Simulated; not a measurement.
# The 1T-HfTe2 bilayer (AA) under a gate

Wanted: Fermi level and gate voltage of the 1T-HfTe2 bilayer (AA) as it is charged.

Program: an electronic-structure code. Level of theory: plane-wave DFT, PBE-D3(BJ), built-in PAW. Results are calculated unless marked as measured.

## Step 1: The starting structure

The cell holds 6 atoms: 4 Te and 2 Hf. Cell: a = 3.970 Å, b = 3.970 Å, c = 52.786 Å, α = 90.0°, β = 90.0°, γ = 120.0°. Regions: layer 1: 1T-HfTe2, 3 atoms (2 Te and 1 Hf); layer 2: 1T-HfTe2, 3 atoms (2 Te and 1 Hf). Vacuum lies along c.

## Step 2: Relaxation

The starting cell is a guess, so the in-plane lattice and the atoms are relaxed first, with the slab cut off from its images along the normal.

Contents of input.yaml:

```yaml
crystal:
  lattice:
    - [3.97, 0.0, 0.0]
    - [-1.985, 3.438120853, 0.0]
    - [0.0, 0.0, 52.7862946586]
  atoms:
    - { symbol: Te, position: [0.6666666667, 0.3333333333, 0.3968833224] }
    - { symbol: Hf, position: [0.0, 0.0, 0.4328126043] }
    - { symbol: Te, position: [0.3333333333, 0.6666666667, 0.4687418863] }
    - { symbol: Te, position: [0.6666666667, 0.3333333333, 0.5312581137] }
    - { symbol: Hf, position: [0.0, 0.0, 0.5671873957] }
    - { symbol: Te, position: [0.3333333333, 0.6666666667, 0.6031166776] }
  periodic: [true, true, false]
kpoints:
  mp_grid: { grid: [12, 12, 1] }
hamiltonian:
  xc: pbe
  dispersion: d3bj
scf:
  occupations: { method: fermi_dirac, width: 0.05 }
  convergence: { dr2_threshold: 1.0e-09 }
relax:
  f_tol: 0.004
  max_steps: 90
  cell: {}
output:
  write_potential: true
  write_density: true
  volumetric_format: npy
```

The run is started by

```console
$ dft run input.yaml --threads 8 --pin off --max-ram 16384MiB --backend cpu --events-out ev --progress --plain --runs-dir out
```

Numbers of over 12 decimals in the logs are rounded to 6 here.

The log of the run:

```text
Warning: relax.cell: scf.convergence.dr2_threshold = 1e-9 eV is looser than the 1.37539819238e-10 eV advised for a relaxation that steers and ends on the stress (1e-10 eV for each atom of the cell: 6, times the square of relax.cell.stress_2d_tol = 0.05 N/m over 20.9 Å (the atoms' height at the walk's start and 5 Å past either face), 2.394e-2 GPa, over a crystal's default 0.05). What an SCF threshold leaves in a stress goes as its square root, and in the free energy as the threshold itself, and one threshold admits the most on a small cell: [figures from the program's tests cut] Set scf.convergence.dr2_threshold to 1.37539819238e-10 eV or tighter. [rest of the remark cut]
Engine: dft, aarch64-unknown-linux-gnu
Pseudopotentials: kind: paw
Pseudopotential: Te, paw, valence charge 16, recommended cutoff 420 eV (normal), Te.paw
Pseudopotential: Hf, paw, valence charge 26, recommended cutoff 420 eV (normal), Hf.paw
Functional definition: PBE
  parameter kappa = 0.804
  parameter beta = 0.066725
  exchange = pbe_x(kappa = kappa, mu = beta*pi^2/3)
  correlation = pbe_c(beta = beta)
Crystal: 6 atoms, lattice volume = 720.498 Å³
Basis set: ecut = 420 eV, 14241 PW (Γ), exchange–correlation on 54×54×720 points (8 copies of the dense FFT grid, shifted against one another)
Bands: 70, of which v1, the nominal top of the filled ones, is band 58 counted from 1 (57 counted from 0)
Symmetry: 12 space group operations
Space group: P-3m1 (ITA 164), of the structure as read, at distance tolerance 9.0e-5 Å
k-points: 19 of 144
Non-local potential: Te, projectors of the file, l = 0: 2, l = 1: 2, l = 2: 2, l = 3: 2
Non-local potential: Hf, projectors of the file, l = 0: 3, l = 1: 2, l = 2: 2, l = 3: 3
PAW form: soft (Blöchl's): semilocal exchange-correlation on the pseudo side does not see the compensation charge
PAW one-centre angular grid: Te, 590 points (default); XC on 64 Gauss nodes
PAW one-centre angular grid: Hf, 590 points (default); XC on 64 Gauss nodes
Initial density: superposition of atomic densities (neutral atoms: chi_scale 0, normalization atom), corrected by the library's trained network
Initial wavefunctions: pseudopotential atomic-orbital guess
Functional: x = pbe(κ = 0.804, μ = 0.219515), c = pbe(β = 0.066725)
SCF iter   1: F=—  HF=-59369.300544 eV  |F-HF|=—  |Δ(HF+E_count)|=         —  Δρ=8.26e-4  dr2=1.23e-2  ethr=1.77e-3  ⟨swp⟩=11.4  Hψ=6677  notcnv=0  defer=22
preconditioner: auto → LDOS  [metal: Δε(μ)=0.042 eV  Ē_g=11.233 eV  σ=0.050 eV  W_gap=0.21  n_scr=122 (ndim 8)  ℏωp=10.7 eV  f_vac=0.724  D(μ)=1.73/eV (n_scr^D=10)  β→1.0]
SCF iter   2: F=—  HF=-59369.310035 eV  |F-HF|=—  |Δ(HF+E_count)|=   9.49e-3  Δρ=8.94e-4  dr2=3.81e-2  ethr=1.06e-5  ⟨swp⟩=4.0  Hψ=3505  notcnv=0  defer=75
SCF iter   3: F=—  HF=-59369.304255 eV  |F-HF|=—  |Δ(HF+E_count)|=   5.78e-3  Δρ=1.97e-4  dr2=1.22e-3  ethr=1.06e-5  ⟨swp⟩=3.0  Hψ=2511  notcnv=0  defer=75
SCF iter   4: F=—  HF=-59369.304137 eV  |F-HF|=—  |Δ(HF+E_count)|=   1.18e-4  Δρ=6.67e-5  dr2=3.84e-5  ethr=1.05e-6  ⟨swp⟩=3.0  Hψ=2027  notcnv=0  defer=75
SCF iter   5: F=—  HF=-59369.304106 eV  |F-HF|=—  |Δ(HF+E_count)|=   3.14e-5  Δρ=1.78e-5  dr2=8.44e-6  ethr=3.31e-8  ⟨swp⟩=3.5  Hψ=2758  notcnv=0  defer=75
SCF iter   6: F=—  HF=-59369.304167 eV  |F-HF|=—  |Δ(HF+E_count)|=   6.16e-5  Δρ=5.74e-6  dr2=5.98e-7  ethr=7.28e-9  ⟨swp⟩=3.2  Hψ=2677  notcnv=0  defer=75
SCF iter   7: F=—  HF=-59369.304167 eV  |F-HF|=—  |Δ(HF+E_count)|=   6.20e-9  Δρ=2.15e-6  dr2=7.21e-8  ethr=5.16e-10  ⟨swp⟩=2.9  Hψ=2554  notcnv=0  defer=75
SCF iter   8: F=—  HF=-59369.304168 eV  |F-HF|=—  |Δ(HF+E_count)|=   1.26e-7  Δρ=5.93e-7  dr2=3.39e-9  ethr=6.22e-11  ⟨swp⟩=3.2  Hψ=2325  notcnv=0  defer=75
SCF iter   9: F=-59369.304168 eV  HF=-59369.304168 eV  |F-HF|=6.84e-9  |Δ(HF+E_count)|=   1.62e-8  Δρ=2.30e-7  dr2=6.36e-10  ethr=1.00e-12  ⟨swp⟩=11.7  Hψ=9531  notcnv=0
SCF 1 converged in 9 iterations: F = -59369.304168 eV  dr2 = 6.36e-10
  greatest PAW one-centre occupation: 0.998 electrons in one spin orbital (limit 2), on the Hf atom at site 4 (counted from 0), in its partial waves of l = 3
relax step   1: F+E_penalty+E_count = -59369.30416758 eV  Δ(F+E_penalty+E_count) = +0.000e0 eV  max|allowed force component| = 1.091e0 eV/Å  Δτ_max = 0.0000 Å  P = -6.288 N/m  Ω = 720.498 Å³  fix = [c, alpha, beta]  reactions: c -0.000 N/m  (9 SCF iters, accepted)
Crystal: 6 atoms, lattice volume = 707.312 Å³
Basis set: ecut = 420 eV, 14013 PW (Γ), exchange–correlation on 54×54×720 points (8 copies of the dense FFT grid, shifted against one another)
Initial density: handed on by an earlier stage of this run
Initial wavefunctions: those handed on with the density
iter 1 solved again at ethr=4.26e-4 eV; its pass at ethr=3.10e-3 eV (dr2=4.94e-1 eV) is discarded
SCF iter   1: F=—  HF=-59369.611289 eV  |F-HF|=—  |Δ(HF+E_count)|=         —  Δρ=4.63e-3  dr2=4.98e-1  ethr=4.26e-4  ⟨swp⟩=3.9  Hψ=7927  notcnv=0
preconditioner: auto → LDOS  [metal: Δε(μ)=0.049 eV  Ē_g=11.512 eV  σ=0.050 eV  W_gap=0.24  n_scr=110 (ndim 8)  ℏωp=10.8 eV  f_vac=0.731  D(μ)=2.01/eV (n_scr^D=12)  β→1.0]
SCF iter   2: F=—  HF=-59369.616168 eV  |F-HF|=—  |Δ(HF+E_count)|=   4.88e-3  Δρ=3.55e-3  dr2=5.18e-1  ethr=4.26e-4  ⟨swp⟩=6.1  Hψ=3154  notcnv=0  defer=12
SCF iter   3: F=—  HF=-59369.532460 eV  |F-HF|=—  |Δ(HF+E_count)|=   8.37e-2  Δρ=6.54e-4  dr2=1.06e-2  ethr=4.26e-4  ⟨swp⟩=4.1  Hψ=2286  notcnv=0  defer=50
SCF iter   4: F=—  HF=-59369.531195 eV  |F-HF|=—  |Δ(HF+E_count)|=   1.26e-3  Δρ=2.00e-4  dr2=1.80e-4  ethr=9.14e-6  ⟨swp⟩=3.3  Hψ=2354  notcnv=0  defer=56
SCF iter   5: F=—  HF=-59369.531351 eV  |F-HF|=—  |Δ(HF+E_count)|=   1.56e-4  Δρ=9.14e-5  dr2=6.88e-5  ethr=1.55e-7  ⟨swp⟩=3.3  Hψ=2751  notcnv=0  defer=56
SCF iter   6: F=—  HF=-59369.531346 eV  |F-HF|=—  |Δ(HF+E_count)|=   4.40e-6  Δρ=1.84e-5  dr2=2.87e-6  ethr=5.93e-8  ⟨swp⟩=2.9  Hψ=2536  notcnv=0  defer=56
SCF iter   7: F=—  HF=-59369.531410 eV  |F-HF|=—  |Δ(HF+E_count)|=   6.33e-5  Δρ=1.06e-5  dr2=1.91e-6  ethr=2.48e-9  ⟨swp⟩=3.4  Hψ=3012  notcnv=0  defer=56
SCF iter   8: F=—  HF=-59369.531409 eV  |F-HF|=—  |Δ(HF+E_count)|=   1.83e-7  Δρ=3.88e-6  dr2=2.01e-7  ethr=1.65e-9  ⟨swp⟩=3.2  Hψ=2644  notcnv=0  defer=56
SCF iter   9: F=—  HF=-59369.531409 eV  |F-HF|=—  |Δ(HF+E_count)|=   4.18e-8  Δρ=6.90e-7  dr2=3.19e-9  ethr=1.74e-10  ⟨swp⟩=2.9  Hψ=2511  notcnv=0  defer=56
SCF iter  10: F=—  HF=-59369.531409 eV  |F-HF|=—  |Δ(HF+E_count)|=   1.63e-9  Δρ=4.14e-7  dr2=1.51e-9  ethr=1.00e-12  ⟨swp⟩=12.3  Hψ=10191  notcnv=0
[...]
SCF iter   3: F=—  HF=-59369.654315 eV  |F-HF|=—  |Δ(HF+E_count)|=   1.02e-2  Δρ=6.09e-4  dr2=1.02e-2  ethr=4.98e-5  ⟨swp⟩=4.1  Hψ=2887  notcnv=0
SCF iter   4: F=—  HF=-59369.652779 eV  |F-HF|=—  |Δ(HF+E_count)|=   1.54e-3  Δρ=2.30e-4  dr2=3.79e-4  ethr=8.83e-6  ⟨swp⟩=2.5  Hψ=1754  notcnv=0
SCF iter   5: F=—  HF=-59369.652743 eV  |F-HF|=—  |Δ(HF+E_count)|=   3.54e-5  Δρ=7.23e-5  dr2=2.90e-5  ethr=3.27e-7  ⟨swp⟩=3.1  Hψ=2915  notcnv=0
SCF iter   6: F=—  HF=-59369.652730 eV  |F-HF|=—  |Δ(HF+E_count)|=   1.37e-5  Δρ=2.24e-5  dr2=4.92e-6  ethr=2.50e-8  ⟨swp⟩=3.0  Hψ=2974  notcnv=0
SCF iter   7: F=—  HF=-59369.652795 eV  |F-HF|=—  |Δ(HF+E_count)|=   6.48e-5  Δρ=8.92e-6  dr2=5.18e-7  ethr=4.24e-9  ⟨swp⟩=3.1  Hψ=2399  notcnv=0
SCF iter   8: F=—  HF=-59369.652796 eV  |F-HF|=—  |Δ(HF+E_count)|=   1.31e-6  Δρ=2.22e-6  dr2=2.20e-8  ethr=4.46e-10  ⟨swp⟩=2.7  Hψ=2588  notcnv=0
SCF iter   9: F=—  HF=-59369.652796 eV  |F-HF|=—  |Δ(HF+E_count)|=   1.24e-7  Δρ=8.35e-7  dr2=4.25e-9  ethr=1.89e-11  ⟨swp⟩=3.2  Hψ=3116  notcnv=0
SCF iter  10: F=-59369.652796 eV  HF=-59369.652796 eV  |F-HF|=4.95e-9  |Δ(HF+E_count)|=   1.73e-8  Δρ=2.84e-7  dr2=7.48e-10  ethr=1.00e-12  ⟨swp⟩=11.8  Hψ=9759  notcnv=0
SCF 3 converged in 10 iterations: F = -59369.652796 eV  dr2 = 7.48e-10
relax step   3: F+E_penalty+E_count = -59369.65279603 eV  Δ(F+E_penalty+E_count) = -1.214e-1 eV  max|allowed force component| = 6.454e-2 eV/Å  Δτ_max = 0.1917 Å  P = -0.893 N/m  Ω = 701.506 Å³  energy of the carried Pulay correction = +8.312e-4 eV  fix = [c, alpha, beta]  reactions: c -0.000 N/m  (10 SCF iters, accepted)
[...]
relax step   4: F+E_penalty+E_count = -59369.65462484 eV  Δ(F+E_penalty+E_count) = -1.829e-3 eV  max|allowed force component| = 1.828e-1 eV/Å  Δτ_max = 0.1907 Å  P = -0.013 N/m  Ω = 693.880 Å³  energy of the carried Pulay correction = +1.171e-3 eV  fix = [c, alpha, beta]  reactions: c -0.000 N/m  (10 SCF iters, accepted)
[...]
relax step   5: F+E_penalty+E_count = -59369.66768130 eV  Δ(F+E_penalty+E_count) = -1.306e-2 eV  max|allowed force component| = 2.361e-2 eV/Å  Δτ_max = 0.1177 Å  P = -0.103 N/m  Ω = 695.251 Å³  energy of the carried Pulay correction = +1.110e-3 eV  fix = [c, alpha, beta]  reactions: c -0.000 N/m  (10 SCF iters, accepted)
[...]
relax step   6: F+E_penalty+E_count = -59369.66871980 eV  Δ(F+E_penalty+E_count) = -1.039e-3 eV  max|allowed force component| = 8.890e-3 eV/Å  Δτ_max = 0.0199 Å  P = -0.029 N/m  Ω = 694.268 Å³  energy of the carried Pulay correction = +1.154e-3 eV  fix = [c, alpha, beta]  reactions: c -0.000 N/m  (8 SCF iters, accepted)
[...]
relax step   7: F+E_penalty+E_count = -59369.66881104 eV  Δ(F+E_penalty+E_count) = -9.123e-5 eV  max|allowed force component| = 2.407e-3 eV/Å  Δτ_max = 0.0056 Å  P = +0.003 N/m  Ω = 693.792 Å³  energy of the carried Pulay correction = +1.175e-3 eV  fix = [c, alpha, beta]  reactions: c +0.000 N/m  (7 SCF iters, accepted)
Initial wavefunctions: pseudopotential atomic-orbital guess (no wavefunctions were taken with the density)
iter 1 solved again at ethr=2.28e-7 eV; its pass at ethr=3.10e-3 eV (dr2=2.65e-4 eV) is discarded
SCF iter   1: F=—  HF=-59369.667526 eV  |F-HF|=—  |Δ(HF+E_count)|=         —  Δρ=1.91e-5  dr2=3.55e-7  ethr=2.28e-7  ⟨swp⟩=6.8  Hψ=12256  notcnv=0
preconditioner: auto → LDOS  [metal: Δε(μ)=0.025 eV  Ē_g=11.445 eV  σ=0.050 eV  W_gap=0.12  n_scr=112 (ndim 8)  ℏωp=10.9 eV  f_vac=0.736  D(μ)=1.60/eV (n_scr^D=10)  β→1.0]
SCF iter   2: F=—  HF=-59369.667562 eV  |F-HF|=—  |Δ(HF+E_count)|=   3.59e-5  Δρ=1.71e-5  dr2=1.69e-6  ethr=3.06e-10  ⟨swp⟩=5.0  Hψ=4522  notcnv=0
SCF iter   3: F=—  HF=-59369.667559 eV  |F-HF|=—  |Δ(HF+E_count)|=   3.03e-6  Δρ=5.59e-6  dr2=4.39e-7  ethr=3.06e-10  ⟨swp⟩=3.4  Hψ=3165  notcnv=0
SCF iter   4: F=—  HF=-59369.667559 eV  |F-HF|=—  |Δ(HF+E_count)|=   8.40e-8  Δρ=1.08e-6  dr2=3.09e-8  ethr=3.06e-10  ⟨swp⟩=2.9  Hψ=2995  notcnv=0
SCF iter   5: F=-59369.667559 eV  HF=-59369.667559 eV  |F-HF|=1.61e-9  |Δ(HF+E_count)|=   3.22e-9  Δρ=3.22e-7  dr2=8.49e-10  ethr=1.00e-12  ⟨swp⟩=16.5  Hψ=12620  notcnv=0
SCF 8 converged in 5 iterations: F = -59369.667559 eV  dr2 = 8.49e-10
relax step   8: F+E_penalty+E_count = -59369.66755916 eV  Δ(F+E_penalty+E_count) = +1.252e-3 eV  max|allowed force component| = 2.259e-3 eV/Å  Δτ_max = 0.0000 Å  P = +0.004 N/m  Ω = 693.792 Å³  fix = [c, alpha, beta]  reactions: c +0.000 N/m  stress off target by 4.09e-3 N/m on what of the cell is left free  SCF on the basis re-selected at this cell (its energy is not comparable with the rows above)  (5 SCF iters)
basis re-selected at this cell: Δ(F+E_penalty+E_count) = +1.252e-3 eV, ΔP = +0.002 N/m vs the last step (what re-selecting the basis moved, of the pressure what is left beyond the Pulay correction that the steps carried, after the strain that the cell walked since its last selection, with what the two solves' SCF thresholds leave and, on support functions, any second-order correction that the steps lacked; it is no m [...]
SCF converged after 5 iterations
Free energy (F): -59369.667559 eV
Harris-Foulkes:  -59369.667559 eV  (|F-HF|=1.61e-9)
Internal energy: -59369.654915 eV  (E = F + TS)
E sigma→0 (E₀):  -59369.661237 eV
Entropy (-TS):   -0.012644 eV (-2.107 meV/atom)
Fermi energy:    -4.737077 eV
--- Per-component energies (eV) ---
  E_band       = -3141.075977
  E_kinetic    = 1565.405280
  E_local      = -856896.657939  (includes V_loc(G=0)·N_el)
  E_nonlocal   = -3728.906115
  E_hartree    = 427768.658536
  E_xc         = -1096.368159
  E_vxc        = -947.941740  (∫ρ·V_xc dr)
  E_paw        = -32503.399460  (= ΣΔE_a)
  E_vpaw       = 1329.721292  (= ΣTr[D̂ρ^β])
  E_aug_tail   = -0.000802  (compensation charges beyond the density's cutoff)
  E_ewald      = 405523.867505
  E_disp       = -2.253761  (pairwise vdW)
  E_smearing   = -0.012644  (= −TS)
  E_closure    = 0.000000  (closes the sum)
  Σ components = -59369.667559   (vs F -59369.667559, Δ=0.00e0)
--- Forces (eV/Å), atoms counted from 1 ---
  atom   1  Te     0.00000000     0.00000000     0.00225875
  atom   2  Hf     0.00000000    -0.00000000    -0.00090276
  atom   3  Te     0.00000000    -0.00000000     0.00018617
  atom   4  Te    -0.00000000     0.00000000    -0.00018617
  atom   5  Hf     0.00000000     0.00000000     0.00090276
  atom   6  Te     0.00000000    -0.00000000    -0.00225875
  max |Σ_I F_I| component: 1.16e-18 eV/Å
--- 2D stress c σ (N/m, compression-positive) ---
        0.004090      -0.000000       0.000000
        0.000000       0.004090       0.000000
        0.000000       0.000000       0.000000
  P = ½ c Tr σ = 0.0041 N/m
--- Band table (eV; the first three rows and the last of 19) ---
  k-point 0: bands = [... 54 lower, -4.3576, -4.3576, -4.1904, -4.1904, -3.8954, -3.7326, -3.7326, -3.7173, ... 8 higher]
  k-point 1: bands = [... 54 lower, -5.1485, -5.0270, -4.7508, -4.5931, -3.8882, -3.7166, -3.3783, -3.3498, ... 8 higher]
  k-point 2: bands = [... 54 lower, -6.0855, -5.3573, -5.2521, -5.0822, -4.0823, -3.9443, -3.0901, -2.8988, ... 8 higher]
  k-point 18: bands = [... 54 lower, -7.1111, -7.1111, -6.8396, -6.8396, -3.0559, -2.9915, -2.8425, -2.8425, ... 8 higher]
  the weakly bound empty levels are not read free of the cell's end (no_gap_told)
--- Relaxed structure (7 steps of the walk, 7 accepted, 1 SCFs on fresh bases) ---
  F+E_penalty+E_count = -59369.66755916 eV   max|allowed force component| = 2.259e-3 eV/Å   (the final SCF, on the basis selected at the relaxed cell)
  cell:  # Å, volume = 693.7920 Å³
    - [3.895729, 0, 0]
    - [-1.947865, 3.373800, 0]
    - [0, 0, 52.7862946586]
  atoms:
    - { symbol: Te, position: [0.666667, 0.333333, 0.403227] }
    - { symbol: Hf, position: [4.461506909566103e-18, 0, 0.437346] }
    - { symbol: Te, position: [0.333333, 0.666667, 0.471240] }
    - { symbol: Te, position: [0.666667, 0.333333, 0.528760] }
    - { symbol: Hf, position: [-4.461506909566102e-18, 0, 0.562654] }
    - { symbol: Te, position: [0.333333, 0.666667, 0.596773] }
```

It took 66 s on 8 threads of Arm Neoverse V2, shared host; peak memory 2.6 GiB.

Step by step:

| step | energy less that of the first step (eV) | largest force component (eV/Å) | volume (Å³) |
| --- | --- | --- | --- |
| 1 | 0.0000 | 1.0913 | 720.50 |
| 2 | -0.2272 | 0.6849 | 707.31 |
| 3 | -0.3486 | 0.0645 | 701.51 |
| 4 | -0.3505 | 0.1828 | 693.88 |
| 5 | -0.3635 | 0.0236 | 695.25 |
| 6 | -0.3646 | 0.0089 | 694.27 |
| 7 | -0.3646 | 0.0024 | 693.79 |
| 8* | -0.3634 | 0.0023 | 693.79 |

Relaxation steps marked * repeat the geometry before them on a plane-wave basis chosen anew for their cell, so energy and pressure can jump there.

The run keeps the 12 symmetry operations that it works with, so distortions that break them were not tested.

| cell as run | before | after | change |
| --- | --- | --- | --- |
| a (Å) | 3.970 | 3.896 | -1.9 % |
| b (Å) | 3.970 | 3.896 | -1.9 % |

The atoms that moved most (Å, along periodic axes as changes of fractional coordinates times the final cell, across vacuum about the mean position):

| atom | dx | dy | dz | length |
| --- | --- | --- | --- | --- |
| Te1 | 0.000 | 0.000 | 0.335 | 0.335 |
| Te6 | 0.000 | 0.000 | -0.335 | 0.335 |
| Hf2 | 0.000 | 0.000 | 0.239 | 0.239 |
| Hf5 | 0.000 | 0.000 | -0.239 | 0.239 |
| Te4 | 0.000 | 0.000 | -0.132 | 0.132 |
| Te3 | 0.000 | 0.000 | 0.132 | 0.132 |

Final coordinates:

```xyz
6
Lattice="3.8957 0.0000 0.0000 -1.9479 3.3738 0.0000 0.0000 0.0000 52.7863" Properties=species:S:1:pos:R:3
Te    1.9479    1.1246   21.2849
Hf    0.0000    0.0000   23.0859
Te    0.0000    2.2492   24.8750
Te    1.9479    1.1246   27.9113
Hf    0.0000    0.0000   29.7004
Te    0.0000    2.2492   31.5014
```

Numbers from this step:

```yaml
energy_at_zero_smearing: -59369.6612 eV
```

The lattice constant a goes from 3.970 to 3.896 Å.

[end of part 1 of 3]

[Logs are printed without paths, hosts, clocks, repeated set-up lines and the standing remarks that a program may print on its own settings, such as how far it seeks lower states.]

[Hosts, paths, dates, database ids (printed as entryN), source tags and the programs' standing remarks are cut or masked in the printed files.]

[Maps of the electrostatic potential energy from the program leave out the sawtooth potential of an applied field or a dipole correction, so their vacuum need not be flat; planar profiles and work functions include it.]
